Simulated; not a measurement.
Entries from a set of simulations; values are calculated unless marked as measured.

```cif
data_hgicl
_symmetry_space_group_name_H-M 'P 1'
_symmetry_Int_Tables_number 1
_cell_length_a 3.8825
_cell_length_b 3.8825
_cell_length_c 27.2682
_cell_angle_alpha 90.000
_cell_angle_beta 90.000
_cell_angle_gamma 120.000
_cell_volume 355.96
loop_
_atom_site_label
_atom_site_type_symbol
_atom_site_fract_x
_atom_site_fract_y
_atom_site_fract_z
_atom_site_occupancy
I1 I 0.66667 0.33333 0.33006 1
Hg2 Hg 0.00000 0.00000 0.39567 1
Cl3 Cl 0.33333 0.66667 0.44928 1
I4 I 0.66667 0.33333 0.55049 1
Hg5 Hg 0.00000 0.00000 0.61589 1
Cl6 Cl 0.33333 0.66667 0.66994 1
_calc_subject '1T-HgClI bilayer (AA) in a perpendicular field'
_calc_method 'plane-wave DFT, RPBE-D3(BJ), built-in PAW (and 9 further levels or steps)'
_calc_program 'unnamed code'
_calc_settings_of_one_run 'cutoff 420 eV, 18×18×1 k-mesh, smearing width 0.02585 eV, 2 layers, stack 1T-HgClI bilayer (AA)'
_calc_cost '17 runs, 16 min in all on 4 threads of AMD EPYC 7R43, shared host (the runs of this entry)'
_calc_notes 'The program’s warnings: xc potential rough in thin density. Across the functionals the thickness runs from 9.77 to 10.22 Å; those runs use a coarser k-mesh, so they are to be compared with each other. Semilocal functionals give gaps that are too small, and excitons are not included. Spin-orbit coupling is left out, which matters for the bands of elements this heavy. RPBE with D3(BJ) overbinds, and the relaxed cell is some per cent too small.'
_calc_gap_without_field '0.808 eV'
_calc_ionisation_energy_upper_face '6.28 eV'
_calc_electron_affinity_upper_face '5.48 eV'
_calc_step_between_the_vacuum_levels '1.66 eV'
_calc_equivalent_conductor_thickness_atoms_held '10.1 Å'
_calc_equivalent_conductor_thickness_lda '10.2 Å'
_calc_equivalent_conductor_thickness_pbe '10.1 Å'
_calc_equivalent_conductor_thickness_r2scan '9.93 Å'
_calc_equivalent_conductor_thickness_hse06 '9.77 Å'
```

[Logs are printed without paths, hosts, clocks, repeated set-up lines and the standing remarks that a program may print on its own settings, such as how far it seeks lower states.]

[Hosts, paths, dates, database ids (printed as entryN), source tags and the programs' standing remarks are cut or masked in the printed files.]

[Maps of the electrostatic potential energy from the program leave out the sawtooth potential of an applied field or a dipole correction, so their vacuum need not be flat; planar profiles and work functions include it.]
